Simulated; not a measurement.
# Scatterers in a linear C chain, part 6 of 6

Aim: how strongly do single defects scatter electrons in this chain?

DFT PBE, plane waves, PAW; relaxation of a chain's period (the session's first sound run).

So far, transmission at the energy nearest the Fermi level, one spin: step 5 (the open system, 17 atoms, defect S placed at the side, top site) 0.485; step 8 (transmission, 16 atoms, defect one C replaced by Ag) 0.267; step 11 (transmission between the leads, 17 atoms, defect Cl placed at the side, top site) 1.07.

## (13) A repeat with changed settings

This step: DFT PBE, plane waves, PAW; transmission of a junction in a chain; changed: kpoints.mp_grid.grid = [1, 1, 5], scf.eigensolver.kind = "davidson".

System of this step: linear C chain, S placed at the side, top site. The cell holds 17 atoms: 16 C and 1 S. Its edges and angles: a = 7.500 Å, b = 7.500 Å, c = 20.520 Å, α = 90.0°, β = 90.0°, γ = 90.0°. Regions: held atoms, 7 atoms (7 C); free atoms, 10 atoms (9 C and 1 S). Vacuum lies along a. The structure's axis is c.

The atoms of the transmission run (S placed at the side, top site) are kept and the input is varied, to see whether the result depends on it. The ELF is not written this time.

File input.yaml:

```yaml
crystal:
  lattice:
    - [7.5, 0.0, 0.0]
    - [0.0, 7.5, 0.0]
    - [0.0, 0.0, 20.5202488107]
  atoms:
    - { symbol: C, position: [0.5, 0.5, 0.0] }
    - { symbol: C, position: [0.5, 0.5, 0.0625] }
    - { symbol: C, position: [0.5, 0.5, 0.125] }
    - { symbol: C, position: [0.5, 0.5, 0.1875] }
    - { symbol: C, position: [0.5, 0.5033345024, 0.2511239422] }
    - { symbol: C, position: [0.5, 0.5113211142, 0.3131330795] }
    - { symbol: C, position: [0.5, 0.5291839355, 0.3770492785] }
    - { symbol: C, position: [0.5, 0.5557748099, 0.4376690992] }
    - { symbol: C, position: [0.5, 0.6304587515, 0.5] }
    - { symbol: C, position: [0.5, 0.5557748099, 0.5623309008] }
    - { symbol: C, position: [0.5, 0.5291839355, 0.6229507215] }
    - { symbol: C, position: [0.5, 0.5113211142, 0.6868669205] }
    - { symbol: C, position: [0.5, 0.5033345024, 0.7488760578] }
    - { symbol: C, position: [0.5, 0.5, 0.8125] }
    - { symbol: C, position: [0.5, 0.5, 0.875] }
    - { symbol: C, position: [0.5, 0.5, 0.9375] }
    - { symbol: S, position: [0.5, 0.8579087746, 0.5] }
kpoints:
  mp_grid: { grid: [1, 1, 5] }
scf:
  occupations: { method: fermi_dirac, width: 0.05 }
  eigensolver: { kind: davidson }
hamiltonian:
  xc: pbe
output:
  transmission:
    e_range: [-2, 2]
    de: 0.035
    kmesh: [1, 1]
    reduced_basis: true
    leads: [[15, 0]]
  dos: { projected: true, e_range: [-4, 3] }
  write_potential: true
  write_density: true
  volumetric_format: npy
```

Launch:

```sh
> dft run input.yaml --threads 4 --pin off --max-ram 8192MiB --backend cpu --events-out ev --progress --plain --runs-dir out
```

Numbers of over 12 decimals in the logs are rounded to 6 here.

Output:

```text
[...]
Crystal: 17 atoms, lattice volume = 1154.264 Å³
Basis set: ecut = 420 eV, 22613 PW (Γ)
Bands: 52, of which v1, the nominal top of the filled ones, is band 35 counted from 1 (34 counted from 0)
Symmetry: 4 space group operations
[...]
k-points: 3 of 5
[...]
SCF iter   1: F=—  HF=-4900.177977 eV  |F-HF|=—  |Δ(HF+E_count)|=         —  Δρ=4.27e-3  dr2=1.34e-1  ethr=1.77e-3  ⟨swp⟩=16.3  Hψ=1063  notcnv=0  reapply=3
[...]
SCF iter  10: F=-4900.176769 eV  HF=-4900.176769 eV  |F-HF|=2.46e-8  |Δ(HF+E_count)|=   2.46e-8  Δρ=1.45e-6  dr2=4.15e-8  ethr=1.50e-10  ⟨swp⟩=3.0  Hψ=302  notcnv=0
SCF 1 converged in 10 iterations: F = -4900.176769 eV  dr2 = 4.15e-8
[...]
transmission: 26 of 156 steps passed
transmission: 52 of 156 steps passed
[...]
transmission: 156 of 156 steps passed
[...]
SCF converged after 10 iterations
Free energy (F): -4900.176769 eV
[...]
Internal energy: -4900.124383 eV  (E = F + TS)
E sigma→0 (E₀):  -4900.150576 eV
Entropy (-TS):   -0.052386 eV (-3.082 meV/atom)
Fermi energy:    -3.706647 eV
[...]
--- Band table (eV) ---
  k-point 0: bands = [... 31 lower, -4.8945, -4.6948, -4.5779, -3.7009, -3.4649, -3.2600, -2.2919, -1.0510, ... 13 higher]
  k-point 1: bands = [... 31 lower, -5.0388, -4.7628, -4.4285, -3.8570, -3.5317, -2.9967, -2.2461, -1.4863, ... 13 higher]
  k-point 2: bands = [... 31 lower, -5.2132, -4.9342, -4.2385, -3.9896, -3.6598, -2.5424, -2.1728, -2.0199, ... 13 higher]
--- Transmission ---
  basis      : 497 plane waves across, 26 finite elements along
  points     : 1, standing for a mesh of 1 x 1
[...]
filled         : 32.5 meV over the level at which it is neutral
    channels       : 2.000000e0 a spin
[...]
junction   : crystal 0 to crystal 0, 0.11 to 19.35 Å
    transmission   : 4.849400e-1 a spin
[...]
conductance    : 6.7502e13 S/m² at 300 K (6.7573e13 on every other energy)
[...]
resistance     : 1.1185e-2 Ω µm² beyond half of each lead's own
```

The job ended after 21 s (4 threads of Arm Neoverse V1, shared host; peak memory 1.2 GiB).

Residual by cycle:

cycle, log10 residual and a bar from the least value:
```
        1       -0.9 ##############################
        2       -1.1 #############################
        3       -2.1 ########################
        4       -2.9 #####################
        5       -3.6 #################
        6       -4.3 ##############
        7       -5.5 #########
        8       -6.0 ######
        9       -7.0 ##
       10       -7.4
```

The run finished with changed settings (kpoints.mp_grid.grid = [1, 1, 5] and scf.eigensolver.kind = "davidson"); it serves as a test.

## (14) Summary of results

```json
{
  "conductance of the perfect wire": "2.00 G₀",
  "conductance, S placed at the side, top site": "0.490 G₀",
  "thermopower, S placed at the side, top site": "-9.61 μV/K",
  "conductance, one C replaced by Ag": "0.267 G₀",
  "thermopower, one C replaced by Ag": "3.46 μV/K",
  "conductance, Cl placed at the side, top site": "1.07 G₀",
  "thermopower, Cl placed at the side, top site": "-0.176 μV/K"
}
```

In words: The lowest conductance comes with one C replaced by Ag (0.267 G₀) and the highest with Cl placed at the side, top site (1.07 G₀). With S placed at the side, top site, 25 % of the conductance of that run's own lead (2.00 G₀) is left, so it blocks most of the current. With one C replaced by Ag, 13 % of the conductance of that run's own lead (2.00 G₀) is left, so it blocks most of the current. With Cl placed at the side, top site, 53 % of the conductance of that run's own lead (2.00 G₀) is left. Transport is coherent and elastic here: the atoms are frozen, so scattering by vibrations plays no part. Adsorbates are named by the site where they were placed; the distances after each relaxation show where they ended. The free region is short: held atoms still bear up to 1.4 eV/Å after a relaxation. In 1 run the program finds the step of the lead's Hamiltonian too large, so longer leads may change the transmission. The adsorbed Cl moved by 1.0 Å in the relaxation, so the site named is where it was put. A cell with an odd number of electrons ran without spin; a level of the scatterer near the Fermi level could split if spin were allowed. The program marked the mesh across the current as unconverged (a run): one point across may be too few, as where atoms come near their images or a face has no vacuum. The lead's cell of one atom keeps the chain straight and evenly spaced; a zigzag or dimerised form may lie lower.

[Logs are printed without paths, hosts, clocks, repeated set-up lines and the standing remarks that a program may print on its own settings, such as how far it seeks lower states.]

[Hosts, paths, dates, database ids (printed as entryN), source tags and the programs' standing remarks are cut or masked in the printed files.]
